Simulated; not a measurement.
**BiBr3 bilayer (AB) in a perpendicular field**

What dipole does a perpendicular field induce in the BiBr3 bilayer (AB), and does the gap follow? A positive field points along +c.

Method: plane-wave DFT, PBE-D3(BJ), built-in PAW.

**1. The structure**

The cell holds 16 atoms: 12 Br and 4 Bi. Cell: a = 6.641 Å, b = 6.641 Å, c = 49.557 Å, α = 90.0°, β = 90.0°, γ = 120.0°. Regions: layer 1: BiBr3, 8 atoms (6 Br and 2 Bi); layer 2: BiBr3, 8 atoms (6 Br and 2 Bi). Vacuum lies along c.

**2. Relaxing the slab**

The starting cell is a guess, so the in-plane lattice and the atoms are relaxed first, with the slab cut off from its images along the normal.

Contents of input.yaml:

```yaml
crystal:
  lattice:
    - [6.641, 0.0, 0.0]
    - [-3.3205, 5.7512747065, 0.0]
    - [0.0, 0.0, 49.5565919987]
  atoms:
    - { symbol: Br, position: [0.64, 0.0, 0.4066058457] }
    - { symbol: Br, position: [0.0, 0.64, 0.4066058457] }
    - { symbol: Br, position: [0.36, 0.36, 0.4066058457] }
    - { symbol: Bi, position: [0.3333333333, 0.6666666667, 0.4371597627] }
    - { symbol: Bi, position: [0.6666666667, 0.3333333333, 0.4371597627] }
    - { symbol: Br, position: [0.36, 0.0, 0.4677136797] }
    - { symbol: Br, position: [0.0, 0.36, 0.4677136797] }
    - { symbol: Br, position: [0.64, 0.64, 0.4677136797] }
    - { symbol: Br, position: [0.3066666667, 0.3333333333, 0.5322863203] }
    - { symbol: Br, position: [0.6666666667, 0.9733333333, 0.5322863203] }
    - { symbol: Br, position: [0.0266666667, 0.6933333333, 0.5322863203] }
    - { symbol: Bi, position: [0.0, 0.0, 0.5628402373] }
    - { symbol: Bi, position: [0.3333333333, 0.6666666667, 0.5628402373] }
    - { symbol: Br, position: [0.0266666667, 0.3333333333, 0.5933941543] }
    - { symbol: Br, position: [0.6666666667, 0.6933333333, 0.5933941543] }
    - { symbol: Br, position: [0.3066666667, 0.9733333333, 0.5933941543] }
  periodic: [true, true, false]
kpoints:
  mp_grid: { grid: [6, 6, 1] }
hamiltonian:
  xc: pbe
  dispersion: d3bj
scf:
  occupations: { method: fermi_dirac, width: 0.05 }
  convergence: { dr2_threshold: 1.0e-09 }
relax:
  f_tol: 0.004
  max_steps: 90
  cell: {}
output:
  write_potential: true
  write_density: true
  volumetric_format: npy
```

Launch:

```bash
$ dft run input.yaml --threads 4 --pin off --max-ram 12288MiB --backend cpu --events-out ev --progress --plain --runs-dir out
```

Numbers of over 12 decimals in the logs are rounded to 6 here.

Log:

```text
Warning: relax.cell: scf.convergence.dr2_threshold = 1e-9 eV is looser than the 4.31480451942e-10 eV advised for a relaxation that steers and ends on the stress (1e-10 eV for each atom of the cell: 16, times the square of relax.cell.stress_2d_tol = 0.05 N/m over 19.3 Å (the atoms' height at the walk's start and 5 Å past either face), 2.597e-2 GPa, over a crystal's default 0.05). What an SCF threshold leaves in a stress goes as its square root, and in the free energy as the threshold itself, and one threshold admits the most on a small cell: [figures from the program's tests cut] Set scf.convergence.dr2_threshold to 4.31480451942e-10 eV or tighter. [rest of the remark cut]
Engine: dft, aarch64-unknown-linux-gnu
Pseudopotentials: kind: paw
Pseudopotential: Br, paw, valence charge 7, recommended cutoff 420 eV (normal), Br.paw
Pseudopotential: Bi, paw, valence charge 15, recommended cutoff 420 eV (normal), Bi.paw
Functional definition: PBE
  parameter kappa = 0.804
  parameter beta = 0.066725
  exchange = pbe_x(kappa = kappa, mu = beta*pi^2/3)
  correlation = pbe_c(beta = beta)
Crystal: 16 atoms, lattice volume = 1892.775 Å³
Basis set: ecut = 420 eV, 36861 PW (Γ), exchange–correlation on 90×90×720 points (8 copies of the dense FFT grid, shifted against one another)
Bands: 88, of which v1, the nominal top of the filled ones, is band 72 counted from 1 (71 counted from 0)
Symmetry: 6 space group operations
Space group: P-3 (ITA 147), of the structure as read, at distance tolerance 1.2e-4 Å
k-points: 8 of 36
Non-local potential: Br, projectors of the file, l = 0: 2, l = 1: 2, l = 2: 2
Non-local potential: Bi, projectors of the file, l = 0: 2, l = 1: 2, l = 2: 2, l = 3: 2
PAW form: soft (Blöchl's): semilocal exchange-correlation on the pseudo side does not see the compensation charge
PAW one-centre angular grid: Br, 110 points (default); XC on 64 Gauss nodes
PAW one-centre angular grid: Bi, 590 points (default); XC on 64 Gauss nodes
Initial density: superposition of atomic densities (neutral atoms: chi_scale 0, normalization atom), corrected by the library's trained network
Initial wavefunctions: pseudopotential atomic-orbital guess
Functional: x = pbe(κ = 0.804, μ = 0.219515), c = pbe(β = 0.066725)
SCF iter   1: F=—  HF=-82992.629973 eV  |F-HF|=—  |Δ(HF+E_count)|=         —  Δρ=8.46e-4  dr2=2.91e-2  ethr=1.77e-3  ⟨swp⟩=20.8  Hψ=5526  notcnv=0  defer=11
preconditioner: auto → Resta (q_TF=auto, 1.776 Å⁻¹)  ε∞=1.6  [insulator: Δε(μ)=3.043 eV  Ē_g=10.864 eV  σ=0.050 eV  W_gap=1.00  n_scr=166 (ndim 8)  ℏωp=8.7 eV  f_vac=0.736  D(μ)=0.00/eV (n_scr^D=0)  ε∞_Penn≈1.6  vacuum switching on, ρ_ref=8.6e-3 e/Å³]
SCF iter   2: F=—  HF=-82992.637185 eV  |F-HF|=—  |Δ(HF+E_count)|=   7.21e-3  Δρ=4.19e-4  dr2=9.15e-3  ethr=2.02e-5  ⟨swp⟩=3.1  Hψ=1764  notcnv=0  defer=83
SCF iter   3: F=—  HF=-82992.637193 eV  |F-HF|=—  |Δ(HF+E_count)|=   7.48e-6  Δρ=2.58e-4  dr2=4.64e-3  ethr=6.35e-6  ⟨swp⟩=3.2  Hψ=1414  notcnv=0  defer=83
SCF iter   4: F=—  HF=-82992.636992 eV  |F-HF|=—  |Δ(HF+E_count)|=   2.01e-4  Δρ=1.26e-4  dr2=4.30e-4  ethr=3.23e-6  ⟨swp⟩=2.5  Hψ=842  notcnv=0  defer=83
SCF iter   5: F=—  HF=-82992.637187 eV  |F-HF|=—  |Δ(HF+E_count)|=   1.95e-4  Δρ=4.72e-5  dr2=4.27e-5  ethr=2.99e-7  ⟨swp⟩=3.0  Hψ=1459  notcnv=0  defer=83
SCF iter   6: F=—  HF=-82992.637382 eV  |F-HF|=—  |Δ(HF+E_count)|=   1.95e-4  Δρ=1.30e-5  dr2=2.92e-6  ethr=2.97e-8  ⟨swp⟩=3.1  Hψ=1406  notcnv=0  defer=83
SCF iter   7: F=—  HF=-82992.637117 eV  |F-HF|=—  |Δ(HF+E_count)|=   2.65e-4  Δρ=2.64e-6  dr2=1.71e-7  ethr=2.03e-9  ⟨swp⟩=3.4  Hψ=1493  notcnv=0  defer=83
SCF iter   8: F=—  HF=-82992.637117 eV  |F-HF|=—  |Δ(HF+E_count)|=   1.40e-7  Δρ=7.32e-7  dr2=1.09e-8  ethr=1.19e-10  ⟨swp⟩=3.5  Hψ=1657  notcnv=0  defer=83
SCF iter   9: F=-82992.637117 eV  HF=-82992.637117 eV  |F-HF|=5.84e-9  |Δ(HF+E_count)|=   4.30e-8  Δρ=1.72e-7  dr2=7.76e-10  ethr=1.00e-12  ⟨swp⟩=10.4  Hψ=6205  notcnv=0
SCF 1 converged in 9 iterations: F = -82992.637117 eV  dr2 = 7.76e-10
  greatest PAW one-centre occupation: 0.991 electrons in one spin orbital (limit 2), on the Bi atom at site 11 (counted from 0), in its partial waves of l = 2
relax step   1: F+E_penalty+E_count = -82992.63711671 eV  Δ(F+E_penalty+E_count) = +0.000e0 eV  max|allowed force component| = 2.928e0 eV/Å  Δτ_max = 0.0000 Å  P = +22.847 N/m  Ω = 1892.775 Å³  fix = [c, alpha, beta]  reactions: c +0.000 N/m  (9 SCF iters, accepted)
Crystal: 16 atoms, lattice volume = 1968.703 Å³
Basis set: ecut = 420 eV, 38529 PW (Γ), exchange–correlation on 90×90×720 points (8 copies of the dense FFT grid, shifted against one another)
Initial density: handed on by an earlier stage of this run
Initial wavefunctions: those handed on with the density
iter 1 solved again at ethr=4.81e-4 eV; its pass at ethr=3.10e-3 eV (dr2=6.93e-1 eV) is discarded
SCF iter   1: F=—  HF=-82999.043733 eV  |F-HF|=—  |Δ(HF+E_count)|=         —  Δρ=3.32e-3  dr2=6.85e-1  ethr=4.81e-4  ⟨swp⟩=3.2  Hψ=4921  notcnv=0
preconditioner: auto → Resta (q_TF=auto, 1.764 Å⁻¹)  ε∞=1.7  [insulator: Δε(μ)=3.078 eV  Ē_g=10.019 eV  σ=0.050 eV  W_gap=1.00  n_scr=164 (ndim 8)  ℏωp=8.5 eV  f_vac=0.730  D(μ)=0.00/eV (n_scr^D=0)  ε∞_Penn≈1.7  vacuum switching on, ρ_ref=7.3e-3 e/Å³]
SCF iter   2: F=—  HF=-82998.868873 eV  |F-HF|=—  |Δ(HF+E_count)|=   1.75e-1  Δρ=1.43e-3  dr2=6.90e-2  ethr=4.76e-4  ⟨swp⟩=4.2  Hψ=1415  notcnv=0  defer=22
SCF iter   3: F=—  HF=-82998.864791 eV  |F-HF|=—  |Δ(HF+E_count)|=   4.08e-3  Δρ=7.94e-4  dr2=1.77e-2  ethr=4.79e-5  ⟨swp⟩=3.0  Hψ=1480  notcnv=0  defer=35
SCF iter   4: F=—  HF=-82998.866675 eV  |F-HF|=—  |Δ(HF+E_count)|=   1.88e-3  Δρ=4.94e-4  dr2=2.54e-2  ethr=1.23e-5  ⟨swp⟩=3.6  Hψ=1530  notcnv=0  defer=37
SCF iter   5: F=—  HF=-82998.863728 eV  |F-HF|=—  |Δ(HF+E_count)|=   2.95e-3  Δρ=1.44e-4  dr2=3.35e-4  ethr=1.23e-5  ⟨swp⟩=2.0  Hψ=817  notcnv=0  defer=37
SCF iter   6: F=—  HF=-82998.863862 eV  |F-HF|=—  |Δ(HF+E_count)|=   1.34e-4  Δρ=5.27e-5  dr2=4.10e-5  ethr=2.32e-7  ⟨swp⟩=3.9  Hψ=1563  notcnv=0  defer=37
SCF iter   7: F=—  HF=-82998.863963 eV  |F-HF|=—  |Δ(HF+E_count)|=   1.01e-4  Δρ=1.27e-5  dr2=3.46e-6  ethr=2.84e-8  ⟨swp⟩=2.5  Hψ=1283  notcnv=0  defer=37
SCF iter   8: F=—  HF=-82998.863676 eV  |F-HF|=—  |Δ(HF+E_count)|=   2.87e-4  Δρ=3.00e-6  dr2=1.40e-7  ethr=2.40e-9  ⟨swp⟩=2.8  Hψ=1400  notcnv=0  defer=36
SCF iter   9: F=—  HF=-82998.863676 eV  |F-HF|=—  |Δ(HF+E_count)|=   2.60e-7  Δρ=9.03e-7  dr2=1.19e-8  ethr=9.71e-11  ⟨swp⟩=3.0  Hψ=1276  notcnv=0  defer=36
[...]
Initial wavefunctions: pseudopotential atomic-orbital guess (no wavefunctions were taken with the density)
iter 1 solved again at ethr=1.79e-6 eV; its pass at ethr=3.10e-3 eV (dr2=2.58e-3 eV) is discarded
SCF iter   1: F=—  HF=-82999.827163 eV  |F-HF|=—  |Δ(HF+E_count)|=         —  Δρ=3.06e-4  dr2=5.81e-5  ethr=1.79e-6  ⟨swp⟩=4.2  Hψ=7444  notcnv=0
preconditioner: auto → Resta (q_TF=auto, 1.732 Å⁻¹)  ε∞=1.7  [insulator: Δε(μ)=2.867 eV  Ē_g=9.438 eV  σ=0.050 eV  W_gap=1.00  n_scr=164 (ndim 8)  ℏωp=8.1 eV  f_vac=0.728  D(μ)=0.00/eV (n_scr^D=0)  ε∞_Penn≈1.7  vacuum switching on, ρ_ref=6.5e-3 e/Å³]
SCF iter   2: F=—  HF=-82999.860551 eV  |F-HF|=—  |Δ(HF+E_count)|=   3.34e-2  Δρ=1.53e-4  dr2=1.69e-5  ethr=4.04e-8  ⟨swp⟩=3.8  Hψ=1848  notcnv=0
SCF iter   3: F=—  HF=-82999.873034 eV  |F-HF|=—  |Δ(HF+E_count)|=   1.25e-2  Δρ=3.83e-5  dr2=6.24e-6  ethr=1.18e-8  ⟨swp⟩=2.4  Hψ=1224  notcnv=0  defer=3
SCF iter   4: F=—  HF=-82999.874416 eV  |F-HF|=—  |Δ(HF+E_count)|=   1.38e-3  Δρ=6.17e-6  dr2=1.98e-6  ethr=4.33e-9  ⟨swp⟩=2.1  Hψ=1055  notcnv=0  defer=6
SCF iter   5: F=—  HF=-82999.874445 eV  |F-HF|=—  |Δ(HF+E_count)|=   2.83e-5  Δρ=2.69e-6  dr2=3.52e-7  ethr=1.38e-9  ⟨swp⟩=2.5  Hψ=1009  notcnv=0  defer=6
SCF iter   6: F=—  HF=-82999.874453 eV  |F-HF|=—  |Δ(HF+E_count)|=   8.69e-6  Δρ=9.29e-7  dr2=2.60e-8  ethr=2.44e-10  ⟨swp⟩=2.1  Hψ=932  notcnv=0  defer=6
SCF iter   7: F=—  HF=-82999.874455 eV  |F-HF|=—  |Δ(HF+E_count)|=   1.95e-6  Δρ=2.15e-7  dr2=1.82e-9  ethr=1.81e-11  ⟨swp⟩=2.9  Hψ=1324  notcnv=0  defer=6
iter 8 met the thresholds in force, and the SCF goes on: an eigenvalue changes by 1.63 meV, over its tolerance of 1.02 meV (output.eigenvalues, Limitations)
SCF iter   8: F=-82999.874455 eV  HF=-82999.874455 eV  |F-HF|=1.30e-8  |Δ(HF+E_count)|=   9.47e-8  Δρ=6.22e-8  dr2=1.89e-10  ethr=1.00e-12  ⟨swp⟩=24.4  Hψ=5724  notcnv=0
SCF iter   9: F=-82999.874455 eV  HF=-82999.874455 eV  |F-HF|=1.02e-10  |Δ(HF+E_count)|=   1.39e-8  Δρ=1.17e-8  dr2=4.89e-12  ethr=1.00e-12  ⟨swp⟩=7.1  Hψ=4065  notcnv=0
SCF 10 converged in 9 iterations: F = -82999.874455 eV  dr2 = 4.89e-12
relax step  10: F+E_penalty+E_count = -82999.87445549 eV  Δ(F+E_penalty+E_count) = -8.117e-3 eV  max|allowed force component| = 1.893e-3 eV/Å  Δτ_max = 0.0000 Å  P = +0.008 N/m  Ω = 2198.964 Å³  fix = [c, alpha, beta]  reactions: c +0.000 N/m  stress off target by 7.96e-3 N/m on what of the cell is left free  SCF on the basis re-selected at this cell (its energy is not comparable with the rows above)  (9 SCF iters)
basis re-selected at this cell: Δ(F+E_penalty+E_count) = -8.117e-3 eV, ΔP = +0.008 N/m vs the last step (what re-selecting the basis moved, of the pressure what is left beyond the Pulay correction that the steps carried, after the strain that the cell walked since its last selection, with what the two solves' SCF thresholds leave and, on support functions, any second-order correction that the steps lacked; it is no measure of the basis error at this ecutwfc). The dense FFT grid was sized anew with the basis: this SCF ran on 48×48×360 points, the steps before it on 45×45×360, so part of this shift can come from that change (see relax.cell in the input reference). [rest of the remark cut]
WARN: The output density's exchange-correlation potential varies sharply where the density is thin. Do not read a vacuum level from v_tot or v_xc, or from such a field of the output density. On a cell that repeats whose density bears no net charge and no dipole along the vacuum's axis use v_es (v_loc + v_h of the components); under efield.dipole_correction with no amplitude use v_es + v_field, which holds any externa [...]
SCF converged after 9 iterations
an eigenvalue changed by more than its tolerance at an iteration that met the thresholds in force, so the SCF went on 1 time: the last check found none over its tolerance
Free energy (F): -82999.874455 eV
Harris-Foulkes:  -82999.874455 eV  (|F-HF|=1.02e-10)
Internal energy: -82999.874455 eV  (E = F + TS)
E sigma→0 (E₀):  -82999.874455 eV
Fermi energy:    -5.596271 eV
--- Per-component energies (eV) ---
  E_band       = -2406.514698
  E_kinetic    = 2793.418471
  E_local      = -365183.960183  (includes V_loc(G=0)·N_el)
  E_nonlocal   = 3095.046985
  E_hartree    = 179992.550512
  E_xc         = -3775.158287
  E_vxc        = -1813.121994  (∫ρ·V_xc dr)
  E_paw        = -69610.797499  (= ΣΔE_a)
  E_vpaw       = -1282.996698  (= ΣTr[D̂ρ^β])
  E_aug_tail   = -0.001760  (compensation charges beyond the density's cutoff)
  E_ewald      = 169692.424610
  E_disp       = -3.397304  (pairwise vdW)
  E_smearing   = -0.000000  (= −TS)
  E_closure    = -0.000000  (closes the sum)
  Σ components = -82999.874455   (vs F -82999.874455, Δ=0.00e0)
--- Forces (eV/Å), atoms counted from 1 ---
  atom   1  Br    -0.00040589    -0.00072657     0.00034129
  atom   2  Br     0.00083217     0.00001177     0.00034129
  atom   3  Br    -0.00042628     0.00071480     0.00034129
  atom   4  Bi     0.00000000     0.00000000    -0.00189338
  atom   5  Bi    -0.00000000    -0.00000000     0.00183916
  atom   6  Br     0.00026006     0.00026484    -0.00050234
  atom   7  Br    -0.00035938     0.00009280    -0.00050234
  atom   8  Br     0.00009932    -0.00035764    -0.00050234
  atom   9  Br    -0.00026006    -0.00026484     0.00050234
  atom  10  Br     0.00035938    -0.00009280     0.00050234
  atom  11  Br    -0.00009932     0.00035764     0.00050234
  atom  12  Bi     0.00000000     0.00000000    -0.00183916
  atom  13  Bi     0.00000000    -0.00000000     0.00189338
  atom  14  Br     0.00040589     0.00072657    -0.00034129
  atom  15  Br    -0.00083217    -0.00001177    -0.00034129
  atom  16  Br     0.00042628    -0.00071480    -0.00034129
  max |Σ_I F_I| component: 3.20e-18 eV/Å
--- 2D stress c σ (N/m, compression-positive) ---
        0.007960       0.000000       0.000000
       -0.000000       0.007960       0.000000
        0.000000       0.000000       0.000000
  P = ½ c Tr σ = 0.0080 N/m
--- Band table (eV; the first three rows and the last of 8) ---
  k-point 0: bands = [... 68 lower, -7.4978, -7.3140, -7.2286, -7.1026, -4.2364, -4.1622, -3.5035, -3.5035, ... 12 higher]
  k-point 1: bands = [... 68 lower, -7.3296, -7.2110, -7.1852, -7.1033, -4.0535, -3.9983, -3.5580, -3.4819, ... 12 higher]
  k-point 2: bands = [... 68 lower, -7.2989, -7.2318, -7.1505, -7.1314, -3.8505, -3.7760, -3.5499, -3.4786, ... 12 higher]
  k-point 7: bands = [... 68 lower, -7.4224, -7.2998, -7.2998, -7.2318, -3.8518, -3.7919, -3.7919, -3.6657, ... 12 higher]
  ° read free of the cell's end (the report's vacuum.weakly_bound_levels)
--- Relaxed structure (9 steps of the walk, 9 accepted, 1 SCFs on fresh bases) ---
  F+E_penalty+E_count = -82999.87445549 eV   max|allowed force component| = 1.893e-3 eV/Å   (the final SCF, on the basis selected at the relaxed cell)
  cell:  # Å, volume = 2198.9641 Å³
    - [7.158022, -3.878954796064556e-18, 0.0]
    - [-3.579011, 6.199029, 0.0]
    - [0.0, 0.0, 49.5565919987]
  atoms:
    - { symbol: Br, position: [0.655374, -0.00106884, 0.401559] }
    - { symbol: Br, position: [0.00106884, 0.656443, 0.401559] }
    - { symbol: Br, position: [0.343557, 0.344626, 0.401559] }
    - { symbol: Bi, position: [0.333333, 0.666667, 0.435565] }
    - { symbol: Bi, position: [0.666667, 0.333333, 0.435408] }
    - { symbol: Br, position: [0.339178, 0.00117699, 0.468911] }
    - { symbol: Br, position: [-0.00117699, 0.338001, 0.468911] }
    - { symbol: Br, position: [0.661999, 0.660822, 0.468911] }
    - { symbol: Br, position: [0.327488, 0.332156, 0.531089] }
    - { symbol: Br, position: [0.667844, 0.995332, 0.531089] }
    - { symbol: Br, position: [0.00466809, 0.672512, 0.531089] }
    - { symbol: Bi, position: [-1.6744410243129455e-17, 2.4862602494273722e-17, 0.564592] }
    - { symbol: Bi, position: [0.333333, 0.666667, 0.564435] }
    - { symbol: Br, position: [0.011293, 0.334402, 0.598441] }
    - { symbol: Br, position: [0.665598, 0.676891, 0.598441] }
    - { symbol: Br, position: [0.323109, 0.988707, 0.598441] }
```

It took 5 min on 4 threads of Arm Neoverse V1, shared host; peak memory 5 GiB; 19 min of CPU time.

Step by step:

```tsv
step	energy less that of the first step (eV)	largest force component (eV/Å)	volume (Å³)
1	0.0000	2.9278	1892.78
2	-6.2266	0.6867	1968.70
3	-7.0803	0.2356	2073.96
4	-7.2017	0.0375	2151.31
5	-7.2265	0.0221	2189.80
6	-7.2290	0.0113	2194.22
7	-7.2292	0.0076	2198.99
8	-7.2292	0.0052	2199.03
9	-7.2292	0.0019	2198.96
10*	-7.2373	0.0019	2198.96
```

Relaxation steps marked * repeat the geometry before them on a plane-wave basis chosen anew for their cell, so energy and pressure can jump there.

Forces are held to the 6 operations that the run works with; a distortion that breaks them can't arise in this run.

```tsv
cell as run	before	after	change
a (Å)	6.641	7.158	+7.8 %
b (Å)	6.641	7.158	+7.8 %
```

The atoms that moved most (Å, along periodic axes as changes of fractional coordinates times the final cell, across vacuum about the mean position):

```tsv
atom	dx	dy	dz	length
Br14	-0.114	0.007	0.250	0.275
Br1	0.114	-0.007	-0.250	0.275
Br3	-0.063	-0.095	-0.250	0.275
Br16	0.063	0.095	0.250	0.275
Br2	-0.051	0.102	-0.250	0.275
Br15	0.051	-0.102	0.250	0.275
Br10	-0.070	0.136	-0.059	0.165
Br7	0.070	-0.136	0.059	0.165
```

Numbers from this step:

```
gap on the k-mesh : 2.866 eV
```

The lattice constant a goes from 6.641 to 7.158 Å.

(Continued in part 2 of 4.)

[Logs are printed without paths, hosts, clocks, repeated set-up lines and the standing remarks that a program may print on its own settings, such as how far it seeks lower states.]

[Hosts, paths, dates, database ids (printed as entryN), source tags and the programs' standing remarks are cut or masked in the printed files.]

[Maps of the electrostatic potential energy from the program leave out the sawtooth potential of an applied field or a dipole correction, so their vacuum need not be flat; planar profiles and work functions include it.]
